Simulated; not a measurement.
# Co(0001) / 4 layers hBN / Co(0001): current against voltage, part 3 of 3

How does Co(0001) / 4 layers hBN / Co(0001) conduct as the bias rises, and where does the voltage fall?

unnamed code; plane-wave DFT, PBE+D3(BJ), PAW files, collinear spin; relaxation of a short slab with its lowest layers held; PAW set soft_1 (the session's first sound run).

So far. Step 2 (Relaxation of a short slab): The largest force component on a free atom ends at 0.018 eV/Å, under the tolerance of 0.03, after 9 steps. Step 3 (Under bias): The biased cycles converged, and the potential of a lead differs from one period to the next by at most 22 meV, within some hundredths of an eV as wanted.

### 5. The sweep with antiparallel moments

The upper electrode's moments are turned round and all else is kept, so that majority electrons of one side must enter minority states of the other.

This step: plane-wave DFT, PBE, PAW files, collinear spin; density and current solved under bias between two reservoirs (Landauer), middle relaxed in a short slab, bulk layers laid on; PAW set soft_1.

input.yaml reads:

```yaml
crystal:
  lattice:
    - [2.5054, 0.0, 0.0]
    - [-1.2527, 2.1697400466, 0.0]
    - [0.0, 0.0, 74.554350967]
  atoms:
    - { symbol: Co, position: [0.0, 0.0, 0.0938912338], spin: 2.0 }
    - { symbol: Co, position: [0.3333333333, 0.6666666667, 0.1213161926], spin: 2.0 }
    - { symbol: Co, position: [0.0, 0.0, 0.1487411513], spin: 2.0 }
    - { symbol: Co, position: [0.3333333333, 0.6666666667, 0.1761661101], spin: 2.0 }
    - { symbol: Co, position: [0.0, 0.0, 0.2035910688], spin: 2.0 }
    - { symbol: Co, position: [0.3333333333, 0.6666666667, 0.2310160276], spin: 2.0 }
    - { symbol: Co, position: [0.0, 0.0, 0.2584409863], spin: 2.0 }
    - { symbol: Co, position: [0.3333333333, 0.6666666667, 0.2858659451], spin: 2.0 }
    - { symbol: Co, position: [0.0, 0.0, 0.3132909038], spin: 2.0 }
    - { symbol: Co, position: [0.3333333333, 0.6666666667, 0.3407158626], spin: 2.0 }
    - { symbol: Co, position: [0.0, 0.0, 0.3681408213], spin: 2.0 }
    - { symbol: Co, position: [0.3333333333, 0.6666666667, 0.3949839494], spin: 2.0 }
    - { symbol: Co, position: [0.0, 0.0, 0.4207949957], spin: 2.0 }
    - { symbol: "N", position: [0.0, 0.0, 0.449159496] }
    - { symbol: B, position: [0.3333333333, 0.6666666667, 0.4475198332] }
    - { symbol: "N", position: [0.3333333333, 0.6666666667, 0.4914005385] }
    - { symbol: B, position: [0.0, 0.0, 0.491395297] }
    - { symbol: "N", position: [0.0, 0.0, 0.535522973] }
    - { symbol: B, position: [0.3333333333, 0.6666666667, 0.535529251] }
    - { symbol: "N", position: [0.3333333333, 0.6666666667, 0.5776894485] }
    - { symbol: B, position: [0.0, 0.0, 0.5793114058] }
    - { symbol: Co, position: [0.3333333333, 0.6666666667, 0.6060471643], spin: -2.0 }
    - { symbol: Co, position: [0.6666666667, 0.3333333333, 0.6318591787], spin: -2.0 }
    - { symbol: Co, position: [0.3333333333, 0.6666666667, 0.6592841374], spin: -2.0 }
    - { symbol: Co, position: [0.6666666667, 0.3333333333, 0.6867090962], spin: -2.0 }
    - { symbol: Co, position: [0.3333333333, 0.6666666667, 0.7141340549], spin: -2.0 }
    - { symbol: Co, position: [0.6666666667, 0.3333333333, 0.7415590137], spin: -2.0 }
    - { symbol: Co, position: [0.3333333333, 0.6666666667, 0.7689839724], spin: -2.0 }
    - { symbol: Co, position: [0.6666666667, 0.3333333333, 0.7964089312], spin: -2.0 }
    - { symbol: Co, position: [0.3333333333, 0.6666666667, 0.8238338899], spin: -2.0 }
    - { symbol: Co, position: [0.6666666667, 0.3333333333, 0.8512588487], spin: -2.0 }
    - { symbol: Co, position: [0.3333333333, 0.6666666667, 0.8786838074], spin: -2.0 }
    - { symbol: Co, position: [0.6666666667, 0.3333333333, 0.9061087662], spin: -2.0 }
magnetization:
  spin_polarized: true
kpoints:
  mp_grid: { grid: [9, 9, 1] }
hamiltonian:
  xc: pbe
  pseudopotentials: { kind: paw, paw: { folder: soft_1 } }
scf:
  occupations: { method: fermi_dirac, width: 0.1 }
  max_iter: 80
output:
  current_voltage:
    leads: [[4, 6], [27, 29]]
    bias: [0.25, 0.5, 1.0]
    kmesh: [24, 24]
    de: 0.036
    electrode_ends: [12, 21]
  write_potential: true
  write_density: true
  volumetric_format: npy
```

Launch:

```sh
$ dft run input.yaml --threads 4 --pin off --max-ram 15360MiB --backend cpu --events-out ev --progress --plain --runs-dir out
```

Numbers of over 12 decimals in the logs are rounded to 6 here.

Output:

```text
[...]
Crystal: 33 atoms, lattice volume = 405.282 Å³
Basis set: ecut = 420 eV, 7887 PW (Γ)
Bands: 305, of which v1, the nominal top of the filled ones, is band 229 counted from 1 (228 counted from 0)
Symmetry: 6 space group operations
[...]
k-points: 12 of 81 (time reversal used)
[...]
Starting moments: Σ|m| = 50 μB on 25 of 33 sites
[...]
SCF iter   1: F=—  HF=-130317.675765 eV  |F-HF|=—  |Δ(HF+E_count)|=         —  Δρ=5.28e-2 (↑5.28e-2 ↓5.28e-2)  dr2=6.71e1  dr2_m=9.77e-1  M=1.638 μB ∫|m|=45.688 μB  β_m=0.30  ethr=3.10e-3  ⟨swp⟩=6.2  Hψ=29108  notcnv=0  defer=580
[...]
SCF iter  17: F=-130321.072672 eV  HF=-130321.072672 eV  |F-HF|=2.17e-8  |Δ(HF+E_count)|=   1.78e-9  Δρ=8.61e-7 (↑8.18e-7 ↓8.61e-7)  dr2=2.16e-8  dr2_m=6.51e-10  M=1.590 μB ∫|m|=43.947 μB  ethr=6.42e-12  ⟨swp⟩=10.6  Hψ=38148  notcnv=0
SCF 1 converged in 17 iterations: F = -130321.072672 eV  dr2 = 2.16e-8
[...]
bias +0 V, iteration  1: dr2 1.52e-1 eV, mean Fermi level 13.0571 eV
bias +0 V, iteration  2: dr2 6.53e-2 eV, mean Fermi level 13.0589 eV
bias +0 V, iteration  3: dr2 5.74e-3 eV, mean Fermi level 13.0560 eV
bias +0 V, iteration  4: dr2 1.90e-3 eV, mean Fermi level 13.0609 eV
bias +0 V, iteration  5: dr2 1.44e-3 eV, mean Fermi level 13.0580 eV
bias +0 V, iteration  6: dr2 1.64e-4 eV, mean Fermi level 13.0587 eV
bias +0 V, iteration  7: dr2 4.81e-5 eV, mean Fermi level 13.0583 eV
bias +0 V, iteration  8: dr2 1.90e-5 eV, mean Fermi level 13.0587 eV
bias +0 V, iteration  9: dr2 1.07e-5 eV, mean Fermi level 13.0588 eV
bias +0 V, iteration 10: dr2 5.16e-6 eV, mean Fermi level 13.0589 eV
bias +0 V, iteration 11: dr2 3.21e-6 eV, mean Fermi level 13.0588 eV
bias +0 V, iteration 12: dr2 5.02e-7 eV, mean Fermi level 13.0589 eV
bias +0 V, iteration 13: dr2 1.99e-8 eV, mean Fermi level 13.0588 eV
bias +0.25 V, iteration  1: dr2 3.96e2 eV, mean Fermi level 13.0527 eV
bias +0.25 V, iteration  2: dr2 1.61e2 eV, mean Fermi level 13.0565 eV
bias +0.25 V, iteration  3: dr2 7.29e-1 eV, mean Fermi level 13.0553 eV
bias +0.25 V, iteration  4: dr2 7.15e-2 eV, mean Fermi level 13.0546 eV
bias +0.25 V, iteration  5: dr2 9.61e-2 eV, mean Fermi level 13.0580 eV
bias +0.25 V, iteration  6: dr2 5.39e-2 eV, mean Fermi level 13.0558 eV
bias +0.25 V, iteration  7: dr2 1.05e-2 eV, mean Fermi level 13.0561 eV
bias +0.25 V, iteration  8: dr2 6.07e-3 eV, mean Fermi level 13.0555 eV
bias +0.25 V, iteration  9: dr2 6.90e-3 eV, mean Fermi level 13.0558 eV
bias +0.25 V, iteration 10: dr2 3.61e-3 eV, mean Fermi level 13.0551 eV
bias +0.25 V, iteration 11: dr2 2.42e-4 eV, mean Fermi level 13.0554 eV
bias +0.25 V, iteration 12: dr2 1.29e-5 eV, mean Fermi level 13.0553 eV
bias +0.25 V, iteration 13: dr2 8.82e-5 eV, mean Fermi level 13.0555 eV
bias +0.25 V, iteration 14: dr2 8.36e-6 eV, mean Fermi level 13.0554 eV
bias +0.25 V, iteration 15: dr2 2.48e-6 eV, mean Fermi level 13.0554 eV
bias +0.25 V, iteration 16: dr2 5.96e-7 eV, mean Fermi level 13.0554 eV
bias +0.25 V, iteration 17: dr2 1.65e-6 eV, mean Fermi level 13.0554 eV
bias +0.25 V, iteration 18: dr2 1.37e-7 eV, mean Fermi level 13.0554 eV
bias +0.25 V, iteration 19: dr2 1.68e-8 eV, mean Fermi level 13.0554 eV
bias +0.5 V, iteration  1: dr2 4.20e-6 eV, mean Fermi level 13.0520 eV
bias +0.5 V, iteration  2: dr2 3.45e-7 eV, mean Fermi level 13.0519 eV
bias +0.5 V, iteration  3: dr2 2.47e-6 eV, mean Fermi level 13.0519 eV
bias +0.5 V, iteration  4: dr2 2.21e-6 eV, mean Fermi level 13.0519 eV
bias +0.5 V, iteration  5: dr2 2.57e-7 eV, mean Fermi level 13.0519 eV
bias +0.5 V, iteration  6: dr2 3.69e-8 eV, mean Fermi level 13.0519 eV
bias +1 V, iteration  1: dr2 3.84e-5 eV, mean Fermi level 13.0449 eV
bias +1 V, iteration  2: dr2 7.02e-5 eV, mean Fermi level 13.0450 eV
bias +1 V, iteration  3: dr2 5.69e-5 eV, mean Fermi level 13.0451 eV
bias +1 V, iteration  4: dr2 9.94e-5 eV, mean Fermi level 13.0452 eV
bias +1 V, iteration  5: dr2 1.84e-5 eV, mean Fermi level 13.0453 eV
bias +1 V, iteration  6: dr2 9.39e-6 eV, mean Fermi level 13.0452 eV
bias +1 V, iteration  7: dr2 1.44e-6 eV, mean Fermi level 13.0453 eV
bias +1 V, iteration  8: dr2 1.92e-7 eV, mean Fermi level 13.0453 eV
bias +1 V, iteration  9: dr2 1.37e-7 eV, mean Fermi level 13.0453 eV
bias +1 V, iteration 10: dr2 4.23e-8 eV, mean Fermi level 13.0453 eV
transmission: 588 of 5856 steps passed
transmission: 1172 of 5856 steps passed
[...]
transmission: 5856 of 5856 steps passed
[...]
SCF converged after 17 iterations
Magnetization: 1.5899 μB (229.2950 up, 227.7050 down)
Absolute magnetization: 43.9967 μB (∫|ρ↑−ρ↓|, with the PAW one-centre terms)
[...]
Per-site moments (μB) at R_I (Å): [(1.770660, 1.033141), (1.689208, 1.033141), (1.650465, 1.033141), (1.659126, 1.033141), (1.655023, 1.033141), (1.653153, 1.033141), (1.656574, 1.033141), (1.660620, 1.033141), (1.654518, 1.033141), (1.663871, 1.033141), (1.643767, 1.018585), (1.633189, 0.993035), (1.566511, 0.872312), (0.00704442, 0.598805), (-0.00950758, 0.598805), (0.000451494, 0.596679), (-4.619915261064801e-5, 0 [...]
Free energy (F): -130321.072672 eV
[...]
Internal energy: -130320.255628 eV  (E = F + TS)
E sigma→0 (E₀):  -130320.664150 eV
Entropy (-TS):   -0.817045 eV (-24.759 meV/atom)
Fermi energy:    13.054412 eV
[...]
--- Band table (eV; the first three rows and the last of 24) ---
  k-point 0 ↑: bands = [... 225 lower, 12.1678, 12.1805, 12.1805, 12.2035, 12.2035, 12.2528, 12.2528, 12.3339, ... 72 higher]
  k-point 1 ↑: bands = [... 225 lower, 12.2584, 12.2643, 12.2968, 12.3184, 12.3361, 12.3450, 12.3736, 12.4296, ... 72 higher]
  k-point 2 ↑: bands = [... 225 lower, 12.4763, 12.4902, 12.4924, 12.5436, 12.6162, 12.7000, 12.7879, 12.8530, ... 72 higher]
  k-point 11 ↓: bands = [... 225 lower, 13.6853, 13.7903, 13.8825, 13.9074, 13.9178, 13.9339, 13.9603, 13.9738, ... 72 higher]
--- Current–voltage curve ---
[...]
electrodes : end at 31.37 and 45.18 Å
  density    : 330 bands, filled at a thermal energy of 1.000e-1 eV; current at 300 K
[...]
At 0 V the conductance is 6.4427e-10 S, 1.1852e10 S/m².
```

The job ended after 35 min (4 threads of Arm Neoverse V2, shared host; peak memory 4.7 GiB; 2.2 h of CPU time).

This step gave:

```
energy at zero smearing                   : -130320.6642 eV
magnetization                             : 1.590 μB
conductance at 0 V                        : 1.19e10 S/m²
conductance at 0 V per cell               : 8.32e-6 G₀
current at 0.25 V                         : 1.68e-10 A
current at 0.5 V                          : 3.54e-10 A
current at 1 V                            : 1.05e-9 A
I/V at the lowest positive bias, per cell : 8.69e-6 G₀
```

Cell area 5.436 Å². Table of current through one cell by bias:

```
bias (V)  I (nA)  current ampere up (nA)  current_ampere down (nA)
   0.000       0                       0                         0
   0.250   0.168                  0.0930                    0.0753
   0.500   0.354                   0.239                     0.115
   1.000    1.05                   0.770                     0.281
```

Curves for up to five of the biases; the window between the two Fermi levels is ±V/2. The transmission per spin, zone mean, spin up by energy, zero at the mean Fermi level; read off at these points:

```
energy (eV)     0 V  0.25 V   0.5 V     1 V
     -0.792       -       -       -  3.8e-6
     -0.684       -       -       -  5.0e-6
     -0.576       -       -       -  3.5e-6
     -0.468       -       -  8.7e-6  7.3e-6
     -0.324       -  7.6e-6  8.7e-6  1.1e-5
     -0.216  7.5e-6  8.2e-6  7.8e-6  1.3e-5
     -0.108  8.5e-6  8.0e-6  1.0e-5  1.6e-5
     -0.072  9.1e-6  8.3e-6  9.8e-6  1.5e-5
      0.000  8.1e-6  9.6e-6  1.1e-5  1.9e-5
      0.108  9.3e-6  1.1e-5  1.5e-5  2.2e-5
      0.144  1.1e-5  1.2e-5  1.6e-5  2.3e-5
      0.216  1.1e-5  1.5e-5  1.8e-5  1.7e-5
      0.324       -  1.8e-5  2.3e-5  2.8e-5
      0.468       -       -  1.7e-5  4.8e-5
      0.576       -       -       -  4.4e-5
      0.684       -       -       -  4.7e-5
      0.792       -       -       -  5.1e-5
```

Curves for up to five of the biases; the window between the two Fermi levels is ±V/2. The transmission per spin, zone mean, spin down by energy, zero at the mean Fermi level; read off at these points:

```
energy (eV)     0 V  0.25 V   0.5 V     1 V
     -0.792       -       -       -  1.1e-5
     -0.720       -       -       -  1.2e-5
     -0.648       -       -       -  1.1e-5
     -0.540       -       -  1.6e-5  8.4e-6
     -0.468       -       -  7.6e-6  1.2e-5
     -0.396       -  2.9e-6  5.9e-6  1.0e-5
     -0.324       -  3.0e-6  6.9e-6  1.2e-5
     -0.252  7.5e-6  4.3e-6  2.3e-6  7.0e-6
     -0.216  9.6e-6  2.3e-6  1.8e-6  7.0e-6
     -0.144  7.8e-6  5.9e-6  3.7e-6  5.5e-6
     -0.072  8.2e-6  8.7e-6  4.8e-6  8.2e-6
      0.000  7.9e-6  7.9e-6  7.4e-6  2.5e-6
      0.072  9.0e-6  8.4e-6  7.6e-6  4.6e-6
      0.144  1.1e-5  8.2e-6  8.0e-6  2.9e-6
      0.252  1.3e-5  1.1e-5  8.2e-6  7.7e-6
      0.324       -  1.2e-5  9.5e-6  7.1e-6
      0.396       -  1.5e-5  1.2e-5  8.3e-6
      0.468       -       -  1.2e-5  8.6e-6
      0.540       -       -  1.6e-5  9.4e-6
      0.648       -       -       -  1.3e-5
      0.720       -       -       -  1.3e-5
      0.792       -       -       -  1.6e-5
```

The open channels of the leads at 0 V, zone mean by energy, zero at the Fermi level:

```
energy (eV)  channels left up  channels_left down  channels right up  channels_right down
     -0.288             0.533                1.23               1.23                0.533
     -0.252             0.531                1.26               1.26                0.531
     -0.216             0.531                1.29               1.29                0.531
     -0.180             0.594                1.26               1.26                0.594
     -0.144             0.562                1.27               1.29                0.562
     -0.108             0.583                1.28               1.28                0.583
     -0.072             0.583                1.24               1.24                0.583
     -0.036             0.583                1.30               1.30                0.583
      0.000             0.583                1.28               1.28                0.583
      0.036             0.583                1.32               1.32                0.583
      0.072             0.573                1.28               1.28                0.573
      0.108             0.573                1.31               1.31                0.573
      0.144             0.562                1.31               1.31                0.562
      0.180             0.542                1.26               1.26                0.542
      0.216             0.562                1.22               1.22                0.562
      0.252             0.604                1.24               1.24                0.604
      0.288             0.604                1.20               1.20                0.604
```

The Hartree potential energy less that at 0 V, planar mean by z:

```
z (Å)  0.25 V (eV)  0.5 V (eV)  1 V (eV)
    0     -0.00348    -0.00637   -0.0155
    2       0.0439      0.0884     0.176
    4       0.0907       0.182     0.365
    6        0.122       0.244     0.489
    8        0.122       0.243     0.487
   10        0.122       0.243     0.487
   12        0.122       0.243     0.487
   14        0.122       0.243     0.487
   16        0.122       0.243     0.486
   18        0.121       0.243     0.485
   20        0.122       0.243     0.486
   22        0.122       0.243     0.486
   24        0.122       0.243     0.487
   26        0.122       0.243     0.487
   28        0.122       0.243     0.486
   30        0.121       0.243     0.485
   32        0.120       0.240     0.481
   34        0.107       0.214     0.429
   36       0.0425      0.0852     0.171
   38      0.00890      0.0180    0.0375
   40      -0.0441     -0.0880    -0.175
   42       -0.100      -0.200    -0.399
   44       -0.123      -0.247    -0.493
   46       -0.129      -0.257    -0.514
   48       -0.128      -0.257    -0.513
   50       -0.128      -0.257    -0.513
   52       -0.128      -0.257    -0.513
   54       -0.128      -0.256    -0.512
   56       -0.128      -0.256    -0.511
   58       -0.128      -0.256    -0.512
   60       -0.128      -0.257    -0.513
   62       -0.129      -0.257    -0.514
   64       -0.129      -0.257    -0.513
   66       -0.129      -0.257    -0.512
   68       -0.129      -0.258    -0.515
   70       -0.109      -0.218    -0.443
   72      -0.0635      -0.127    -0.260
   74      -0.0166     -0.0326   -0.0686
```

The conductance at 0 V is 1.2e10 S/m², 49 % under the 2.3e10 S/m² of the last finished run.

### 6. Differences of the sweep

This step: plane-wave DFT, PBE, PAW files, collinear spin; density and current solved under bias between two reservoirs (Landauer), differences of the sweep; PAW set soft_1.

The dI/dV by differences by bias:

```
bias (V)  dI/dV by differences (G0 a cell)
   0.125                            8.7e-6
   0.375                            9.6e-6
   0.750                            1.8e-5
```

### 7. Magnetoresistance at zero bias

This step: plane-wave DFT, PBE, PAW files, collinear spin; density and current solved under bias between two reservoirs (Landauer), middle relaxed in a short slab, bulk layers laid on; (parallel - antiparallel) / antiparallel; PAW set soft_1.

Numbers from this step:

| Quantity | Value |
| --- | --- |
| parallel | 2.34e10 |
| antiparallel | 1.19e10 |
| tunnel magnetoresistance | 97.29 % |

The parallel state passes 1.97 times what the antiparallel one does.

### 8. Magnetoresistance at 0.5 V

This step gave:

- parallel: 6.06e-10
- antiparallel: 3.54e-10
- tunnel magnetoresistance: 71.16 %

The parallel state passes 1.71 times what the antiparallel one does.

### 9. Magnetoresistance at 1 V

Numbers from this step:

- parallel: 1.16e-9
- antiparallel: 1.05e-9
- tunnel magnetoresistance: 10.24 %

The parallel state passes 1.10 times what the antiparallel one does.

### 10. What came out

```
conductance at 0 V, parallel moments               : 2.3e10 S/m²
current density at 0.25 V, parallel moments        : 5.73e9 A/m²
current density at 0.5 V, parallel moments         : 1.11e10 A/m²
current density at 1 V, parallel moments           : 2.13e10 A/m²
voltage drop at 1 V, parallel moments              : 0.998 V
tunnel magnetoresistance (at zero bias)            : 97.3 %
tunnel magnetoresistance (of the current at 0.5 V) : 71.2 %
tunnel magnetoresistance (of the current at 1 V)   : 10.2 %
```

With parallel moments the junction passes 2.1e10 A/m² at 1 V and has a conductance of 2.3e10 S/m² at 0 V; the magnetoresistance at zero bias is 97 %. With 1.6e-5 G0 per surface cell the junction is in the tunnelling regime. 99.8 % of the bias falls between the cuts in the two leads at 1 V, the rest at the reservoirs. I/V changes by a factor of 0.93 from 0.25 to 1 V: the curve is close to ohmic. The program's estimate of what unresolved edges and levels may hide is 1.7 times the current at worst; it passes a fifth at 0.25, 0.5 and 1 V, so those currents, and ratios taken from them, are uncertain by as much. On every other k-point the current of the parallel run differs by up to 1.3 % (at 0.5 V), a sign, though no proof, that the mesh serves. On every other k-point the current of the antiparallel run differs by up to 3.9 % (at 0.25 V), a sign, though no proof, that the mesh serves. There the estimate for unresolved edges and levels reaches 2.9 times the current. The magnetoresistance goes from 97 % at zero bias to 10 % at the largest bias. Spin flips, magnons and disorder, which lower it in experiments, are absent. A semilocal functional makes the barrier's gap too small, which is expected to leave the current too high. One magnetic start was tried for each arrangement, and the two spins conduct in parallel without mixing. The hBN is strained by 0.056 % in plane.

[Logs are printed without paths, hosts, clocks, repeated set-up lines and the standing remarks that a program may print on its own settings, such as how far it seeks lower states.]

[Hosts, paths, dates, database ids (printed as entryN), source tags and the programs' standing remarks are cut or masked in the printed files.]
